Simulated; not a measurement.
# Simulated STM of Pt(110)-(2x1)-Au surface alloy, part 3 of 3

Aim: Tersoff-Hamann images and vacuum spectra of Pt(110)-(2x1)-Au surface alloy.

Plane-wave DFT, r2SCAN, built-in PAW (the session's first sound run).

So far, work function, upper face (eV): step 2 (relaxation) 5.26.

## (3) Band densities for the images (continued)

Level of this step: plane-wave DFT, r2SCAN, built-in PAW; Tersoff-Hamann images.

Band density in the cb plane at fractional x = 0.000, with atoms of Pt and Au within 0.2 Å of it.

Ten steps, logarithmic in the rise over the least value, from '0' (0.00 Å⁻³) to '9' (0.16 Å⁻³), each cell a mean:
```
01246888872478788615877775320000000000000000
01235567641255665302467554210000000000000000
00122334310123432101244332210000000000000000
00111112100001111000011111110000000000000000
00122344310012432100012221110000000000000000
00124567641134664310135522110000000000000000
01235678752156776520236533210000000000000000
01235778762157777520246533210000000000000000
00134677641135775410136632210000000000000000
00123456420013553200024422110000000000000000
00112222210001221000011111110000000000000000
00112222210012221000122222110000000000000000
01134456431134654201356443210000000000000000
01246777752367777514677665310000000000000000
01357988973489899616998886321000000000000000
```
Columns run along c (16.0 Å, from fractional 0.27 to 0.97 of the cell), rows up along b (5.5 Å). Atoms in or near the plane, at fractional coordinates: Pt at (0.37, 0.00), Pt at (0.37, 0.50), Pt at (0.49, 0.00), Pt at (0.50, 0.50), Pt at (0.61, 0.00), Au at (0.62, 0.50).

Band density in the cb plane at fractional x = 0.000, with atoms of Pt and Au within 0.2 Å of it.

Values in Å⁻³, 8 rows by 16 columns, each cell a mean:
```
0.00 0.07 0.24 0.10 0.10 0.21 0.04 0.17 0.19 0.03 0.00 0.00 0.00 0.00 0.00 0.00
0.00 0.01 0.03 0.01 0.01 0.03 0.00 0.02 0.03 0.01 0.00 0.00 0.00 0.00 0.00 0.00
0.00 0.03 0.09 0.03 0.02 0.08 0.02 0.01 0.04 0.01 0.00 0.00 0.00 0.00 0.00 0.00
0.01 0.17 0.44 0.25 0.15 0.33 0.13 0.04 0.12 0.03 0.00 0.00 0.00 0.00 0.00 0.00
0.01 0.12 0.32 0.17 0.10 0.25 0.08 0.03 0.11 0.02 0.00 0.00 0.00 0.00 0.00 0.00
0.00 0.02 0.04 0.01 0.01 0.04 0.01 0.00 0.02 0.01 0.00 0.00 0.00 0.00 0.00 0.00
0.00 0.02 0.07 0.03 0.02 0.07 0.01 0.05 0.07 0.01 0.00 0.00 0.00 0.00 0.00 0.00
0.00 0.09 0.30 0.13 0.14 0.28 0.06 0.23 0.24 0.04 0.00 0.00 0.00 0.00 0.00 0.00
```
Columns run along c (16.0 Å, from fractional 0.27 to 0.97 of the cell), rows up along b (5.5 Å). Atoms in or near the plane, at fractional coordinates: Pt at (0.37, 0.00), Pt at (0.37, 0.50), Pt at (0.49, 0.00), Pt at (0.50, 0.50), Pt at (0.61, 0.00), Au at (0.62, 0.50).

Band density in the cb plane at fractional x = 0.000, with atoms of Pt and Au within 0.2 Å of it.

Ten steps, logarithmic in the rise over the least value, from '0' (0.00 × 1e-1 Å⁻³) to '9' (9.71 × 1e-1 Å⁻³), each cell a mean:
```
00136888863268887415899874210000000000000000
00124677752146775314688753210000000000000000
00123444421023443102455532100000000000000000
00112223210011221100122221100000000000000000
00123455431023543210123322100000000000000000
01235788752146776420256643210000000000000000
01247999974268888631467765310000000000000000
01257999984279889741577765310000000000000000
01246888863157887530357754210000000000000000
00134566642135664310135532110000000000000000
00122333320012332100122221100000000000000000
00112333320012332101244322100000000000000000
00124566641135664203577643100000000000000000
00135788862257777414788864210000000000000000
00136899863368888515899875210000000000000000
```
Columns run along c (16.0 Å, from fractional 0.27 to 0.97 of the cell), rows up along b (5.5 Å). Atoms in or near the plane, at fractional coordinates: Pt at (0.37, 0.00), Pt at (0.37, 0.50), Pt at (0.49, 0.00), Pt at (0.50, 0.50), Pt at (0.61, 0.00), Au at (0.62, 0.50).

By hand: a state at energy E under a flat barrier decays with κ = 0.512 √(barrier in eV) Å⁻¹. For the window at +0.1 V the mean barrier is 5.27 − (+0.05) = 5.22 eV, so κ = 1.17 Å⁻¹ for states at the zone centre; the fit gives 1.22 Å⁻¹. It is larger, as for states with momentum along the surface, which decay faster.

Over the biases and setpoints the corrugation runs from 0.085 to 0.52 Å.

## (4) The same run with other settings

A run with a changed input: it repeats the earlier run that gave the images with kpoints.mp_grid.grid from [16, 12, 1] to [4, 3, 1]; its output block differs too.

File input.yaml:

```yaml
crystal:
  lattice:
    - [3.92, 0.0, 0.0]
    - [0.0, 5.5437171645, 0.0]
    - [0.0, 0.0, 22.8437171645]
  atoms:
    - { symbol: Pt, position: [0.0, 0.0, 0.3720935581] }
    - { symbol: Pt, position: [0.0, 0.5, 0.3720935581] }
    - { symbol: Pt, position: [0.5, 0.25, 0.4327636006] }
    - { symbol: Pt, position: [0.5, 0.75, 0.4327636006] }
    - { symbol: Pt, position: [0.0, 0.0, 0.4926292794] }
    - { symbol: Pt, position: [0.0, 0.5, 0.4959699196] }
    - { symbol: Pt, position: [0.5, 0.2514968121, 0.5589684182] }
    - { symbol: Pt, position: [0.5, 0.7485031879, 0.5589684182] }
    - { symbol: Pt, position: [0.0, 0.0, 0.6112022396] }
    - { symbol: Au, position: [0.0, 0.5, 0.622966857] }
kpoints:
  mp_grid: { grid: [4, 3, 1] }
hamiltonian:
  xc: r2scan
scf:
  occupations: { method: fermi_dirac, width: 0.05 }
  convergence: { dr2_threshold: 1.0e-09 }
  n_extra_bands: 22
efield:
  axis: 3
  dipole_correction: true
  ramp_position: 0.97
  ramp_width: 0.06
output:
  band_densities: [{ e_range: [-0.5, 0] }, { e_range: [0, 0.5] }]
  write_potential: true
  write_density: true
  volumetric_format: npy
```

On the command line:

```
$ dft run input.yaml --threads 4 --pin off --max-ram 12288MiB --backend cpu --events-out ev --progress --plain --runs-dir out
```

Numbers of over 12 decimals in the logs are rounded to 6 here.

The log of the run:

```text
[...]
Crystal: 10 atoms, lattice volume = 496.425 Å³
Basis set: ecut = 500 eV, 12621 PW (Γ), exchange–correlation on 120×180×720 points (64 copies of the dense FFT grid, shifted against one another)
Bands: 113, of which v1, the nominal top of the filled ones, is band 91 counted from 1 (90 counted from 0)
Symmetry: 4 space group operations
[...]
k-points: 6 of 12
[...]
SCF iter   1: F=—  HF=-125989.457020 eV  |F-HF|=—  |Δ(HF+E_count)|=         —  Δρ=1.08e-2  dr2=9.80e-1  dr2_τ=1.28e-1  ethr=1.77e-3  p=0.009 e·Å  D=3.26e-3 V/Å  ΔV_dip=-0.07 eV  dr2_dipole=2.40e-2  V_vac-E_F(+/−)=5.37/5.44 eV  ⟨swp⟩=8.0  Hψ=2888  notcnv=0  defer=19
[...]
SCF iter  20: F=-125989.456767 eV  HF=-125989.456767 eV  |F-HF|=5.82e-11  |Δ(HF+E_count)|=  2.76e-10  Δρ=6.75e-8  dr2=5.67e-11  dr2_τ=3.22e-12  ethr=1.00e-12  p=0.008 e·Å  D=3.07e-3 V/Å  ΔV_dip=-0.07 eV  dr2_dipole=1.97e-12  V_vac-E_F(+/−)=5.28/5.35 eV  ⟨swp⟩=6.0  Hψ=1500  notcnv=0
SCF 1 converged in 20 iterations: F = -125989.456767 eV  dr2 = 5.67e-11
[...]
SCF converged after 20 iterations
[...]
Free energy (F): -125989.456767 eV
[...]
Internal energy: -125989.326637 eV  (E = F + TS)
E sigma→0 (E₀):  -125989.391702 eV
Entropy (-TS):   -0.130130 eV (-13.013 meV/atom)
Fermi energy:    3.263546 eV
Dipole field:    D = 0.003072 V/Å  (p = 0.008429 e·Å, saw-weighted, corrected)
Work function:   Φ+ = 5.2800 eV   Φ− = 5.3501 eV
[...]
--- Band table (eV; the first three rows and the last of 6) ---
  k-point 0: bands = [... 87 lower, 3.1462, 3.1831, 3.4401, 3.4437, 3.6111, 3.9352, 5.0591, 5.4098, ... 18 higher]
  k-point 1: bands = [... 87 lower, 2.8883, 2.9252, 2.9753, 3.1714, 3.4226, 3.4303, 3.5800, 3.8871, ... 18 higher]
  k-point 2: bands = [... 87 lower, 3.1091, 3.2855, 3.3131, 3.4323, 3.5440, 3.6919, 4.3054, 5.3591, ... 18 higher]
  k-point 5: bands = [... 87 lower, 2.6703, 2.7484, 2.9932, 3.0756, 3.2708, 3.8196, 4.3042, 4.3157, ... 18 higher]
--- Band densities, each state counted as filled ---
  window                                       electrons  max residual (eV)  cut levels
  e_range: [-0.5, 0]                            8.000000             4.1e-6           0
  e_range: [0, 0.5]                             5.333333             7.3e-6           0
```

Elapsed: 39 s, on 4 threads of Arm Neoverse V2, shared host; peak memory 2.4 GiB; 2.6 min of CPU time.

```
                                    quantity  this run  earlier run  difference
              work function, upper face (eV)     5.280        5.268       0.012
              work function, lower face (eV)     5.350        5.354     -0.0042
               dipole along the normal (e·Å)  0.008429      0.01039     -0.0020
              decay constant at -0.5 V (Å⁻¹)     1.251        1.250      1.1e-4
corrugation at -0.5 V, setpoint from 3 Å (Å)    0.5833       0.4845       0.099
              decay constant at +0.5 V (Å⁻¹)     1.219        1.222     -0.0024
corrugation at +0.5 V, setpoint from 3 Å (Å)    0.3686       0.3648      0.0038
```

What moves beyond 0.01 in its unit (for the dipole 0.5 % and 5e-5 e·Å, for corrugations under 0.1 Å a tenth of their size): dipole along the normal (-0.00196 e·Å), corrugation at -0.5 V, setpoint from 3 Å (+0.0988 Å) and work function, upper face (+0.0122 eV).

The change shows in the results, which are not taken further.

## (5) Varying the input

Another changed input: it repeats the earlier run that gave the images with efield.amplitude to 0.02 and efield.dipole_correction from true to false; its output block differs too.

input.yaml, as its differences from that of step 4:

```diff
@@ -17,3 +17,3 @@
 kpoints:
-  mp_grid: { grid: [4, 3, 1] }
+  mp_grid: { grid: [16, 12, 1] }
 hamiltonian:
@@ -26,5 +26,6 @@
   axis: 3
-  dipole_correction: true
+  dipole_correction: false
   ramp_position: 0.97
   ramp_width: 0.06
+  amplitude: 0.02
 output:
```

The log of the run:

```text
[...]
Crystal: 10 atoms, lattice volume = 496.425 Å³
Basis set: ecut = 500 eV, 12621 PW (Γ), exchange–correlation on 120×180×720 points (64 copies of the dense FFT grid, shifted against one another)
Bands: 113, of which v1, the nominal top of the filled ones, is band 91 counted from 1 (90 counted from 0)
Symmetry: 4 space group operations
[...]
k-points: 63 of 192
[...]
SCF iter   1: F=—  HF=-125989.282507 eV  |F-HF|=—  |Δ(HF+E_count)|=         —  Δρ=1.17e-2  dr2=2.72e0  dr2_τ=1.42e-1  ethr=1.77e-3  p=0.009 e·Å  V_vac-E_F(+/−)=5.60/5.19 eV  ⟨swp⟩=8.0  Hψ=30628  notcnv=0  defer=280
[...]
SCF iter  19: F=-125989.261484 eV  HF=-125989.261484 eV  |F-HF|=1.75e-10  |Δ(HF+E_count)|=  6.98e-10  Δρ=6.50e-8  dr2=1.25e-10  dr2_τ=2.15e-12  ethr=1.00e-12  p=0.048 e·Å  V_vac-E_F(+/−)=5.50/5.11 eV  ⟨swp⟩=5.2  Hψ=18629  notcnv=0
SCF 1 converged in 19 iterations: F = -125989.261484 eV  dr2 = 1.25e-10
[...]
SCF converged after 19 iterations
[...]
Free energy (F): -125989.261484 eV
[...]
Internal energy: -125989.118780 eV  (E = F + TS)
E sigma→0 (E₀):  -125989.190132 eV
Entropy (-TS):   -0.142704 eV (-14.270 meV/atom)
Fermi energy:    3.263796 eV
Dipole field:    D = 0.017671 V/Å  (p = 0.048480 e·Å, saw-weighted)
Work function:   not extracted (applied field tilts the vacuum); planar V_es + V_field profile in the machine report
[...]
--- Band table (eV; the first three rows and the last of 63) ---
  k-point 0: bands = [... 87 lower, 3.1236, 3.1871, 3.4280, 3.4428, 3.6172, 3.9120, 5.0581, 5.3994, ... 18 higher]
  k-point 1: bands = [... 87 lower, 3.1964, 3.2186, 3.3509, 3.4395, 3.5610, 3.8762, 4.7003, 4.8831, ... 18 higher]
  k-point 2: bands = [... 87 lower, 3.0816, 3.2514, 3.3105, 3.3921, 3.5036, 3.8379, 3.9203, 4.0926, ... 18 higher]
  k-point 62: bands = [... 87 lower, 2.6020, 2.6704, 3.0247, 3.2710, 3.4480, 3.7686, 3.8271, 4.6861, ... 18 higher]
--- Band densities, each state counted as filled ---
  window                                       electrons  max residual (eV)  cut levels
  e_range: [-0.5, 0]                            8.562500             1.8e-6           0
  e_range: [0, 0.5]                             5.625000             9.4e-6           0
```

Wall time 6 min (4 threads); peak memory 5.4 GiB; 24 min of CPU time.

```csv
quantity,this run,earlier run,difference
dipole along the normal (e·Å),0.04848,0.01039,0.038
decay constant at -0.5 V (Å⁻¹),1.264,1.250,0.014
"corrugation at -0.5 V, setpoint from 3 Å (Å)",0.4837,0.4845,-8.4e-4
decay constant at +0.5 V (Å⁻¹),1.235,1.222,0.014
"corrugation at +0.5 V, setpoint from 3 Å (Å)",0.3651,0.3648,3.2e-4
```

The applied field differs between the two, so the dipoles differ in any case.

With the dipole correction off, the periodic images add a field of their own to the typed one.

Besides the dipole, what moves beyond 0.01 in its unit (for the dipole 0.5 % and 5e-5 e·Å, for corrugations under 0.1 Å a tenth of their size): decay constant at +0.5 V (+0.0137 Å⁻¹) and decay constant at -0.5 V (+0.0136 Å⁻¹).

These numbers are not those of the isolated slab.

## (6) Summary of results

```json
{"work function": "5.27 eV", "filled states, sample bias -0.1 V, setpoint the mean density at 3 Å": "corrugation 0.35 Å, highest over Pt", "filled states, sample bias -0.1 V, setpoint the mean density at 5 Å": "corrugation 0.085 Å, highest over Au", "filled states, sample bias -0.5 V, setpoint the mean density at 3 Å": "corrugation 0.48 Å, highest over Au", "filled states, sample bias -0.5 V, setpoint the mean density at 5 Å": "corrugation 0.18 Å, highest over Au", "filled states, sample bias -1 V, setpoint the mean density at 3 Å": "corrugation 0.52 Å, highest over Au", "filled states, sample bias -1 V, setpoint the mean density at 5 Å": "corrugation 0.20 Å, highest over Au", "empty states, sample bias +0.1 V, setpoint the mean density at 3 Å": "corrugation 0.49 Å, highest over Pt", "empty states, sample bias +0.1 V, setpoint the mean density at 5 Å": "corrugation 0.16 Å, highest over Pt", "empty states, sample bias +0.5 V, setpoint the mean density at 3 Å": "corrugation 0.36 Å, highest over Pt", "empty states, sample bias +0.5 V, setpoint the mean density at 5 Å": "corrugation 0.10 Å, highest over Au", "empty states, sample bias +1 V, setpoint the mean density at 3 Å": "corrugation 0.34 Å, highest over Pt", "empty states, sample bias +1 V, setpoint the mean density at 5 Å": "corrugation 0.11 Å, highest over Pt"}
```

In words: The bright spots lie over Pt or, by bias and height, over Au in the filled states and over Pt or, by bias and height, over Au in the empty states, with corrugations from 0.085 to 0.52 Å. Between 3 and 5 Å the density falls as exp(−2κz) with κ from 1.20 to 1.28 Å⁻¹, so the current drops by a factor of 11 to 13 per ångström. Windows of 0.1 eV or less hold few states of the mesh, so their images are sensitive to sampling. The Tersoff-Hamann model takes an s-wave tip and leaves out forces between tip and sample. The in-plane cell was held at the value typed in, not relaxed. Spin-orbit coupling is left out, which matters for the bands of elements this heavy.

[Logs are printed without paths, hosts, clocks, repeated set-up lines and the standing remarks that a program may print on its own settings, such as how far it seeks lower states.]

[Hosts, paths, dates, database ids (printed as entryN), source tags and the programs' standing remarks are cut or masked in the printed files.]
